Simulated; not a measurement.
# A thicker film of BaS (001) from two thinner ones

In a field along its normal an insulating film takes a dipole p. Written as a length, p/(ε₀AE), it should grow by 1 − 1/ε for each ångström added.

**Method.** Plane waves with PAW datasets (the program's set soft_2), PBE; rocksalt films relaxed at a bulk in-plane lattice constant near the measured one, then held in weak fields of both signs with a dipole correction (A is the cell's area, E the outer field).

| run | distance between the outer atoms (Å) | p/(ε₀AE) (Å) |
| --- | --- | --- |
| 3 units | 6.344 | 8.130 |
| 5 units | 12.774 | 13.220 |
| 8 units | 22.439 | ? |

**Question.** What value belongs in the row marked “?”, and how far can the other rows tell?

Two rows fix a line: slope = (13.220 − 8.130) / (12.774 − 6.344) = 0.7916, intercept 3.1081. That slope means ε = 1/(1 − 0.7916) = 4.80. At 22.439 it gives 0.7916 × 22.439 + 3.1081 = 20.871 Å, beyond the rows fitted. Rounding of the rows alone allows about ±0.004 Å there; two rows can't show whether the line holds.

The run itself gives 20.851 Å: a miss of −0.020 Å, or 0.1 % of the value. The length is met to within 1 %, though ε is more sensitive than the length: the two thickest films give ε = 4.75.

**Limits.** This is the electronic response alone. A unit is one step of the cut along the normal (a plane, a pair of planes or a cell), and the layers relax along it, away from their bulk spacing where the functional's lattice constant differs from the one held.

Measured cost of this study's runs, whether or not they are used above (BaS), all on 4 threads of Arm Neoverse V2, shared host:

| run | level | atoms | k-mesh | cutoff | runs | wall time |
| --- | --- | --- | --- | --- | --- | --- |
| relaxation of atoms | PBE | 6 | 6×6×1 | 420 eV | 3 | 11 to 13 s each |
| SCF | PBE | 6 | 6×6×1 | 420 eV | 3 | 4 to 4.7 s each |
| relaxation of atoms | PBE | 10 | 6×6×1 | 420 eV | 3 | 25 s each |
| SCF | PBE | 10 | 6×6×1 | 420 eV | 3 | 9.7 to 11 s each |
| relaxation of atoms | PBE | 16 | 6×6×1 | 420 eV | 3 | 57 to 72 s each |
| SCF and DOS | PBE | 16 | 6×6×1 | 420 eV | 1 | 25 s |
| SCF | PBE | 16 | 6×6×1 | 420 eV | 2 | 28 s each |
| SCF and bands | PBE | 2 | 8×8×8 | 420 eV | 1 | 0.87 s |
| align-bands (post-processing) | PBE | 16 | – | – | 2 | 0.05 to 0.06 s each |
| SCF | HSE06 | 2 | 6×6×6 | 420 eV | 1 | 7.5 s |
